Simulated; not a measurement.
# 1T-SrBrI monolayer in a perpendicular field, part 2 of 5

What dipole does a perpendicular field induce in the 1T-SrBrI monolayer, and does the gap follow? A positive field points along +c.

Plane-wave DFT, r2SCAN-D4, built-in PAW (the session's first sound run).

So far, gap on the k-mesh (eV): step 2 (relaxing the slab) 5.00.

## Step 3: Single point, field 0

A sawtooth potential applies the field, turning back in the middle of the vacuum. With the dipole correction the typed value is the field outside the slab. The induced dipole is small, so the SCF threshold is tight.

The cell differs from the one that the last finished run ended in (c 38.590 → 21.374 Å).

Input file input.yaml:

```yaml
crystal:
  lattice:
    - [4.6576404237, 0.0, 0.0]
    - [-2.3288202118, 4.0336349286, 0.0]
    - [0.0, 0.0, 21.3736519986]
  atoms:
    - { symbol: I, position: [0.6666666667, 0.3333333333, 0.4210791867] }
    - { symbol: Sr, position: [0.0, 0.0, 0.5086810011] }
    - { symbol: Br, position: [0.3333333333, 0.6666666667, 0.5789208133] }
kpoints:
  mp_grid: { grid: [12, 12, 1] }
  band_path:
    path: [[0, 0, 0], [0.5, 0, 0], [0.33333333, 0.33333333, 0], [0, 0, 0]]
    npoints: 16
hamiltonian:
  xc: r2scan
  dispersion: d4
scf:
  occupations: { method: fermi_dirac, width: 0.02585 }
  convergence: { dr2_threshold: 1.0e-10 }
efield:
  axis: 3
  dipole_correction: true
  ramp_position: 0.97
  ramp_width: 0.06
  amplitude: 0
output:
  dos: { projected: true, e_range: [-6, 5] }
  bader: true
  write_potential: true
  write_density: true
  volumetric_format: npy
  elf: true
```

Run with:

```console
$ dft run input.yaml --threads 4 --pin off --max-ram 6144MiB --backend cpu --events-out ev --progress --plain --runs-dir out
```

Numbers of over 12 decimals in the logs are rounded to 6 here.

What it wrote:

```text
[...]
Crystal: 3 atoms, lattice volume = 401.552 Å³
Basis set: ecut = 500 eV, 10235 PW (Γ), exchange–correlation on 144×144×640 points (64 copies of the dense FFT grid, shifted against one another)
Bands: 21, of which v1, the nominal top of the filled ones, is band 17 counted from 1 (16 counted from 0)
Symmetry: 6 space group operations
[...]
k-points: 19 of 144 (time reversal used)
[...]
SCF iter   1: F=—  HF=-13882.559999 eV  |F-HF|=—  |Δ(HF+E_count)|=         —  Δρ=1.33e-3  dr2=1.58e-2  dr2_τ=7.73e-3  ethr=1.77e-3  p=0.047 e·Å  D=2.14e-2 V/Å  ΔV_dip=-0.46 eV  dr2_dipole=1.39e-4  V_vac-E_F(+/−)=4.38/4.83 eV  ⟨swp⟩=15.6  Hψ=3699  notcnv=0
efield: sawtooth ramp at fractional position 0.9700 (set: `efield.ramp_position`, or a place that a band, a saddle search or an elastic batch's reference lends), width 0.0600; the density the first Hamiltonian is built on has a dipole p = 0.047 e·Å; the dipole correction subtracts the counter field D = 2.14e-2 V/Å, which shifts the + side's vacuum level by -0.46 eV against the − side's; the planar-averaged density in the ramp window peaks in size at 5.6e-6 e/Å³
[...]
SCF iter   2: F=—  HF=-13882.601812 eV  |F-HF|=—  |Δ(HF+E_count)|=   4.18e-2  Δρ=7.23e-4  dr2=1.55e-3  dr2_τ=3.36e-4  ethr=4.66e-5  p=0.038 e·Å  D=1.72e-2 V/Å  ΔV_dip=-0.37 eV  dr2_dipole=2.34e-6  V_vac-E_F(+/−)=4.52/4.89 eV  ⟨swp⟩=4.1  Hψ=991  notcnv=0
[...]
SCF iter   9: F=-13882.602617 eV  HF=-13882.602617 eV  |F-HF|=2.09e-10  |Δ(HF+E_count)|=   1.92e-9  Δρ=9.64e-8  dr2=4.22e-11  dr2_τ=2.01e-12  ethr=1.00e-12  p=0.039 e·Å  D=1.75e-2 V/Å  ΔV_dip=-0.37 eV  dr2_dipole=2.75e-13  V_vac-E_F(+/−)=4.49/4.87 eV  ⟨swp⟩=5.7  Hψ=1577  notcnv=0
SCF 1 converged in 9 iterations: F = -13882.602617 eV  dr2 = 4.22e-11
[...]
NSCF: frozen V_eff on 49 k-points
efield: sawtooth ramp at fractional position 0.9700 (kept from the solve that this one continues, or follows in the run), width 0.0600; the density the first Hamiltonian is built on has a dipole p = 0.039 e·Å; the dipole correction subtracts the counter field D = 1.75e-2 V/Å, which shifts the + side's vacuum level by -0.37 eV against the − side's; the planar-averaged density in the ramp window peaks in size at 1.4e-6 e/Å³
[...]
SCF converged after 9 iterations
Free energy (F): -13882.602617 eV
[...]
Internal energy: -13882.602617 eV  (E = F + TS)
E sigma→0 (E₀):  -13882.602617 eV
Fermi energy:    -1.673020 eV
Dipole field:    D = 0.017493 V/Å  (p = 0.038820 e·Å, saw-weighted, corrected)
Work function:   Φ+ = 4.4936 eV   Φ− = 4.8675 eV
Levels:          The Fermi level and band energies are counted from a zero that moves with the ramp; work functions are not
[...]
--- Band table (eV; the first three rows and the last of 19) ---
  k-point 0: bands = [... 13 lower, -5.6182, -4.5776, -4.1762, -4.1762, 1.0353, 1.7255, 1.7255, 1.9738]
  k-point 1: bands = [... 13 lower, -5.6162, -4.5663, -4.2742, -4.2028, 1.1791, 1.6113, 1.8095, 2.0831]
  k-point 2: bands = [... 13 lower, -5.6117, -4.6482, -4.4200, -4.2722, 1.2948, 1.6847, 2.0420, 2.2344]
  k-point 18: bands = [... 13 lower, -5.6058, -5.0017, -4.9158, -4.6550, 1.9226, 2.0173, 2.3269, 3.3718]
--- Bader charges: 3 sites ---
  site symbol  charge [e]  shift [e]
     0      I     -0.7634     0.0000
     1     Sr      1.5734     0.0000
     2     Br     -0.8100     0.0000
  estimated error of the sums over rays = 4.3e-4 e
```

Wall time 25 s (4 threads of Intel Xeon Platinum 8175M at 2.50GHz (Skylake/Cascade Lake), shared host); peak memory 1.5 GiB.

Reading the cycles: dr2 is the Hartree energy of the density residual (eV), the measure of convergence; HF is the Harris–Foulkes estimate of the energy, which meets the free energy F at convergence.

This step gave:

```yaml
dipole_along_the_normal: 0.03882 e·Å
gap_along_the_path: 5.005 eV
smallest_direct_gap_along_the_path: 5.211 eV
step_between_the_vacuum_levels: -0.3739 eV
ionisation_energy_upper_face: 6.997 eV
electron_affinity_upper_face: 1.992 eV
ionisation_energy_lower_face: 7.371 eV
gap_the_smaller_of_path_and_mesh: 5.005 eV
```

Running mean over a fixed 2.5 Å (it still follows the layers) of the planar mean; the ramp of the sawtooth is left out. The electron's electrostatic potential energy less the Fermi level by z:

z (Å), electron's electrostatic potential energy less the Fermi level (eV) and a bar from the least value:
```
      3.0       4.87 ##############################
      3.5       4.87 ##############################
      4.0       4.87 ##############################
      4.5       4.87 ##############################
      5.0       4.87 ##############################
      5.5       4.86 ##############################
      6.0       4.84 ##############################
      6.5       4.73 ##############################
      7.0       4.23 ############################
      7.5       3.24 ##########################
      8.0       2.15 #######################
      8.5       0.84 ####################
      9.0      -0.50 ################
      9.5      -2.56 ###########
     10.0      -4.57 ######
     10.5      -5.42 ###
     11.0      -6.14 ##
     11.5      -6.73 
     12.0      -5.29 ####
     12.5      -2.51 ###########
     13.0      -0.63 ################
     13.5       1.30 #####################
     14.0       3.26 ##########################
     14.5       4.23 ############################
     15.0       4.44 #############################
     15.5       4.48 #############################
     16.0       4.49 #############################
     16.5       4.49 #############################
     17.0       4.49 #############################
     17.5       4.49 #############################
     18.0       4.49 #############################
```

The density of states has structure finer than the step of the table below, so its rows give means over 0.2 eV, whole bins alone (the curve runs from -6 to 3.32 eV). Peaks (eV: height): -4.43: 12.4, -4.29: 15.4, -4.10: 22.3, -3.96: 27.9, -3.38: 14.6, -2.94: 15.6, 3.02: 5.40.

Table of density of states by energy, zero at the Fermi level of the run, which the smearing sets inside the gap; means over each step:

```
energy (eV)  density of states (states/eV a cell)
       -4.8                                     0
       -4.6                                  2.46
       -4.4                                  7.05
       -4.2                                  4.81
       -4.0                                  12.2
       -3.8                                     0
       -3.6                                     0
       -3.4                                  6.34
       -3.2                                  2.76
       -3.0                                  7.83
       -2.8                                  9.48
       -2.6                                  2.78
       -2.4                               0.00160
       -2.2                                     0
       -2.0                                     0
       -1.8                                     0
       -1.6                                     0
       -1.4                                     0
       -1.2                                     0
       -1.0                                     0
       -0.8                                     0
       -0.6                                     0
       -0.4                                     0
       -0.2                                     0
        0.0                                     0
        0.2                                     0
        0.4                                     0
        0.6                                     0
        0.8                                     0
        1.0                                     0
        1.2                                     0
        1.4                                     0
        1.6                                     0
        1.8                                     0
        2.0                                     0
        2.2                                     0
        2.4                                0.0188
        2.6                                  1.81
        2.8                                  2.76
        3.0                                  3.90
        3.2                                  1.66
```

Projected DOS per atom over height of the atomic layer and energy from the Fermi level. Layers: I Sr Br from below.

Values in states/eV, 22 rows by 3 columns, each cell a mean:
```
0.1 0.2 0.0
0.0 0.2 0.0
0.0 0.0 0.0
0.0 0.0 0.0
0.0 0.0 0.0
0.0 0.0 0.0
0.0 0.0 0.0
0.0 0.0 0.0
0.0 0.0 0.0
0.0 0.0 0.0
0.0 0.0 0.0
0.0 0.0 0.0
0.0 0.0 0.0
0.5 0.0 0.0
7.4 0.1 0.8
3.9 0.1 0.8
0.2 0.0 0.2
1.1 0.2 8.5
0.5 0.4 3.1
0.0 0.0 0.0
0.0 0.0 0.0
0.0 0.0 0.0
```
Columns: height of the atomic layer (Å) from 9 to 12.4 (not evenly spaced); rows upwards: energy from the Fermi level (eV) from -5.96 to 3.31.

The electronic bands at the labelled points (eV, zero at the Fermi level of the run, which the smearing sets inside the gap):

```
  point  band 14  band 15  band 16  band 17  band 18  band 19  band 20  band 21
      Γ    -3.95    -2.90    -2.50    -2.50     2.71     3.40     3.40     3.65
halfway    -3.93    -3.21    -2.79    -2.69     2.81     3.72     4.04     4.05
      M    -3.93    -3.42    -2.95    -2.84     2.50     4.34     4.56     4.89
halfway    -3.95    -3.38    -3.06    -2.94     2.90     4.08     4.33     5.10
      K    -3.93    -3.33    -3.24    -2.98     3.60     3.69     4.00     5.04
halfway    -3.96    -3.27    -2.81    -2.80     3.09     3.46     3.96     4.42
      Γ    -3.95    -2.90    -2.50    -2.50     2.71     3.40     3.40     3.65
```

Electrostatic potential energy in the ca plane at fractional y = 0.000, with atoms of Sr within 0.2 Å of it. With pseudopotentials it is smooth inside the atoms' cores, unlike the true potential.

Ten even steps from '0' (-30 eV) to '9' (3 eV), each cell a mean:
```
99999999999999999999874000016889999999999999
99999999999999999999886200147899999999999999
99999999999999999999987655578899999999999999
99999999999999999999998877888999999999999999
99999999999999999998889988899999999999999999
99999999999999999998889999999999999999999999
99999999999999999998889999999999999999999999
99999999999999999999998888889999999999999999
99999999999999999999988776788999999999999999
99999999999999999999987522367899999999999999
99999999999999999999875100036899999999999999
99999999999999999999873000016889999999999999
```
Columns run along c (16.0 Å, from fractional 0.09 to 0.84 of the cell; values clipped at the 3rd and 97th percentile), rows up along a (4.7 Å). Atoms in or near the plane, at fractional coordinates: Sr at (0.51, 0.00).

Valence density in the ca plane at fractional y = 0.000, with atoms of Sr within 0.2 Å of it. It is the smooth field of the valence electrons, not physical close to the nuclei.

Values in e/Å³, 7 rows by 16 columns, each cell a mean:
```
0.0 0.0 0.0 0.0 0.0 0.0 0.0 0.0 1.3 2.0 0.2 0.0 0.0 0.0 0.0 0.0
0.0 0.0 0.0 0.0 0.0 0.0 0.0 0.1 0.2 0.4 0.1 0.0 0.0 0.0 0.0 0.0
0.0 0.0 0.0 0.0 0.0 0.0 0.1 0.2 0.1 0.1 0.1 0.1 0.0 0.0 0.0 0.0
0.0 0.0 0.0 0.0 0.0 0.0 0.1 0.2 0.1 0.1 0.2 0.1 0.0 0.0 0.0 0.0
0.0 0.0 0.0 0.0 0.0 0.0 0.1 0.1 0.1 0.1 0.1 0.0 0.0 0.0 0.0 0.0
0.0 0.0 0.0 0.0 0.0 0.0 0.0 0.1 0.5 0.8 0.1 0.0 0.0 0.0 0.0 0.0
0.0 0.0 0.0 0.0 0.0 0.0 0.0 0.0 1.5 2.1 0.2 0.0 0.0 0.0 0.0 0.0
```
Columns run along c (16.0 Å, from fractional 0.09 to 0.84 of the cell), rows up along a (4.7 Å). Atoms in or near the plane, at fractional coordinates: Sr at (0.51, 0.00).

ELF in the ca plane at fractional y = 0.000, with atoms of Sr within 0.2 Å of it. It is the smooth field of the valence electrons, not physical close to the nuclei.

Ten even steps from '0' (0.00) to '9' (0.85), each cell a mean:
```
00000000000000000000017964894000000000000000
00000000000000000001003899971000000000000000
00000000000000001245420256410122100000000000
00000000000000024678863000014665310000000000
00000000000000136788887300157876521000000000
00000000000000246889987410378887531000000000
00000000000000246889987410268887531000000000
00000000000000135788885100036776421000000000
00000000000000012466641022101343210000000000
00000000000000000122201699830010000000000000
00000000000000000000006998993000000000000000
00000000000000000000018941795000000000000000
```
Columns run along c (16.0 Å, from fractional 0.09 to 0.84 of the cell), rows up along a (4.7 Å). Atoms in or near the plane, at fractional coordinates: Sr at (0.51, 0.00).

The gap is 5.00 eV, with the valence edge 7.00 eV and the conduction edge 1.99 eV under the upper vacuum level. Spin-orbit coupling, left out in this run, matters for the bands of elements this heavy.

## Step 4: Single point, field 0.1 V/Å

input.yaml, as its differences from that of step 3:

```diff
@@ -25,6 +25,4 @@
   ramp_width: 0.06
-  amplitude: 0
+  amplitude: 0.1
 output:
-  dos: { projected: true, e_range: [-6, 5] }
-  bader: true
   write_potential: true
@@ -32,2 +30 @@
   volumetric_format: npy
-  elf: true
```

What it wrote:

```text
[...]
Crystal: 3 atoms, lattice volume = 401.552 Å³
Basis set: ecut = 500 eV, 10235 PW (Γ), exchange–correlation on 144×144×640 points (64 copies of the dense FFT grid, shifted against one another)
Bands: 21, of which v1, the nominal top of the filled ones, is band 17 counted from 1 (16 counted from 0)
Symmetry: 6 space group operations
[...]
--- Band table (eV; the first three rows and the last of 19) ---
  k-point 0: bands = [... 13 lower, -5.5896, -4.6060, -4.2205, -4.2205, 1.0532, 1.7178, 1.7178, 1.9549]
  k-point 1: bands = [... 13 lower, -5.5872, -4.5961, -4.3174, -4.2474, 1.2013, 1.6014, 1.8018, 2.0694]
  k-point 2: bands = [... 13 lower, -5.5816, -4.6911, -4.4526, -4.3178, 1.2949, 1.7128, 2.0346, 2.2220]
  k-point 18: bands = [... 13 lower, -5.5928, -5.0265, -4.9558, -4.7068, 1.9187, 2.0178, 2.3146, 3.3440]
[key lines of the parts left out:]
SCF converged after 9 iterations
Free energy (F): -13882.608806 eV
Fermi energy:    -1.699432 eV
Dipole field:    D = 0.038291 V/Å  (p = 0.084973 e·Å, saw-weighted, corrected)
```

Run time: 19 s. Hardware: 4 threads; peak memory 1.5 GiB.

The dipole is 0.0850 e·Å, 0.0462 e·Å from its value without field, and the gap 5.041 eV.

## Step 5: Atoms held, field -0.1 V/Å

input.yaml, as its differences from that of step 4:

```diff
@@ -25,3 +25,3 @@
   ramp_width: 0.06
-  amplitude: 0.1
+  amplitude: -0.1
 output:
```

What it wrote:

```text
[...]
Crystal: 3 atoms, lattice volume = 401.552 Å³
Basis set: ecut = 500 eV, 10235 PW (Γ), exchange–correlation on 144×144×640 points (64 copies of the dense FFT grid, shifted against one another)
Bands: 21, of which v1, the nominal top of the filled ones, is band 17 counted from 1 (16 counted from 0)
Symmetry: 6 space group operations
[...]
--- Band table (eV; the first three rows and the last of 19) ---
  k-point 0: bands = [... 13 lower, -5.6481, -4.5481, -4.1323, -4.1323, 1.0074, 1.7323, 1.7323, 1.9868]
  k-point 1: bands = [... 13 lower, -5.6465, -4.5355, -4.2311, -4.1586, 1.1467, 1.6195, 1.8161, 2.0895]
  k-point 2: bands = [... 13 lower, -5.6430, -4.6056, -4.3866, -4.2270, 1.2892, 1.6484, 2.0485, 2.2413]
  k-point 18: bands = [... 13 lower, -5.6246, -4.9730, -4.8753, -4.6040, 1.9252, 2.0143, 2.3380, 3.3957]
[key lines of the parts left out:]
SCF converged after 9 iterations
Free energy (F): -13882.601042 eV
Fermi energy:    -1.647592 eV
Dipole field:    D = -0.003304 V/Å  (p = -0.007332 e·Å, saw-weighted, corrected)
```

The job ended after 19 s (4 threads; peak memory 1.5 GiB).

The dipole is -0.00733 e·Å, -0.0462 e·Å from its value without field, and the gap 4.968 eV.

## Step 6: Single point, field 0.2 V/Å

input.yaml, as its differences from that of step 5:

```diff
@@ -25,3 +25,3 @@
   ramp_width: 0.06
-  amplitude: -0.1
+  amplitude: 0.2
 output:
```

What it wrote:

```text
[...]
Crystal: 3 atoms, lattice volume = 401.552 Å³
Basis set: ecut = 500 eV, 10235 PW (Γ), exchange–correlation on 144×144×640 points (64 copies of the dense FFT grid, shifted against one another)
Bands: 21, of which v1, the nominal top of the filled ones, is band 17 counted from 1 (16 counted from 0)
Symmetry: 6 space group operations
[...]
--- Band table (eV; the first three rows and the last of 19) ---
  k-point 0: bands = [... 13 lower, -5.5625, -4.6330, -4.2651, -4.2651, 1.0610, 1.7090, 1.7090, 1.9309]
  k-point 1: bands = [... 13 lower, -5.5597, -4.6247, -4.3609, -4.2924, 1.2129, 1.5898, 1.7932, 2.0498]
  k-point 2: bands = [... 13 lower, -5.5530, -4.7339, -4.4840, -4.3639, 1.2905, 1.7310, 2.0263, 2.2032]
  k-point 18: bands = [... 13 lower, -5.5868, -5.0462, -4.9948, -4.7593, 1.9137, 2.0158, 2.3011, 3.3119]
[key lines of the parts left out:]
SCF converged after 9 iterations
Free energy (F): -13882.619612 eV
Fermi energy:    -1.726798 eV
Dipole field:    D = 0.059095 V/Å  (p = 0.131139 e·Å, saw-weighted, corrected)
```

Run time: 19 s. Hardware: 4 threads; peak memory 1.5 GiB.

The dipole is 0.131 e·Å, 0.0923 e·Å from its value without field, and the gap 5.076 eV.

## Step 7: Single point, field -0.2 V/Å

input.yaml, as its differences from that of step 6:

```diff
@@ -25,3 +25,3 @@
   ramp_width: 0.06
-  amplitude: 0.2
+  amplitude: -0.2
 output:
```

What it wrote:

```text
[...]
Crystal: 3 atoms, lattice volume = 401.552 Å³
Basis set: ecut = 500 eV, 10235 PW (Γ), exchange–correlation on 144×144×640 points (64 copies of the dense FFT grid, shifted against one another)
Bands: 21, of which v1, the nominal top of the filled ones, is band 17 counted from 1 (16 counted from 0)
Symmetry: 6 space group operations
[...]
--- Band table (eV; the first three rows and the last of 19) ---
  k-point 0: bands = [... 13 lower, -5.6793, -4.5177, -4.0890, -4.0890, 0.9683, 1.7380, 1.7380, 1.9660]
  k-point 1: bands = [... 13 lower, -5.6780, -4.5040, -4.1884, -4.1149, 1.1025, 1.6255, 1.8218, 2.0532]
  k-point 2: bands = [... 13 lower, -5.6755, -4.5632, -4.3526, -4.1824, 1.2754, 1.6023, 2.0540, 2.2271]
  k-point 18: bands = [... 13 lower, -5.6483, -4.9412, -4.8344, -4.5537, 1.9267, 2.0087, 2.3478, 3.4158]
[key lines of the parts left out:]
SCF converged after 9 iterations
Free energy (F): -13882.604084 eV
Fermi energy:    -1.623219 eV
Dipole field:    D = -0.024109 V/Å  (p = -0.053500 e·Å, saw-weighted, corrected)
```

Elapsed: 19 s, on 4 threads; peak memory 1.5 GiB.

The dipole is -0.0535 e·Å, -0.0923 e·Å from its value without field, and the gap 4.930 eV.

## Step 8: Single point, field 0.35 V/Å

input.yaml, as its differences from that of step 7:

```diff
@@ -25,4 +25,6 @@
   ramp_width: 0.06
-  amplitude: -0.2
+  amplitude: 0.35
 output:
+  dos: { projected: true, e_range: [-6, 5] }
+  bader: true
   write_potential: true
@@ -30 +32,2 @@
   volumetric_format: npy
+  elf: true
```

What it wrote:

```text
[...]
Crystal: 3 atoms, lattice volume = 401.552 Å³
Basis set: ecut = 500 eV, 10235 PW (Γ), exchange–correlation on 144×144×640 points (64 copies of the dense FFT grid, shifted against one another)
Bands: 21, of which v1, the nominal top of the filled ones, is band 17 counted from 1 (16 counted from 0)
Symmetry: 6 space group operations
[...]
k-point 2: bands = [... 13 lower, -5.5128, -4.7980, -4.5288, -4.4336, 1.2753, 1.7106, 1.9601, 2.0120]
  k-point 18: bands = [... 13 lower, -5.5925, -5.0645, -5.0508, -4.8393, 1.9037, 2.0082, 2.2786, 3.2542]
--- Bader charges: 3 sites ---
  site symbol  charge [e]  shift [e]
     0      I     -0.7755     0.0000
     1     Sr      1.5751     0.0000
     2     Br     -0.7996     0.0000
  estimated error of the sums over rays = 2.8e-4 e
[key lines of the parts left out:]
SCF converged after 9 iterations
Free energy (F): -13882.644479 eV
Fermi energy:    -1.769484 eV
Dipole field:    D = 0.090328 V/Å  (p = 0.200448 e·Å, saw-weighted, corrected)
```

Run time: 26 s. Hardware: 4 threads; peak memory 1.5 GiB.

The dipole is 0.200 e·Å, 0.162 e·Å from its value without field, and the gap 5.125 eV.

(Continued in part 3 of 5.)

[Logs are printed without paths, hosts, clocks, repeated set-up lines and the standing remarks that a program may print on its own settings, such as how far it seeks lower states.]

[Hosts, paths, dates, database ids (printed as entryN), source tags and the programs' standing remarks are cut or masked in the printed files.]

[Maps of the electrostatic potential energy from the program leave out the sawtooth potential of an applied field or a dipole correction, so their vacuum need not be flat; planar profiles and work functions include it.]

[The density of states shown here was stored with 400 of the rows of the run's finer table, so its peaks can read low, often by over a quarter, or be missed, and its means over a window can be off by a tenth or more.]
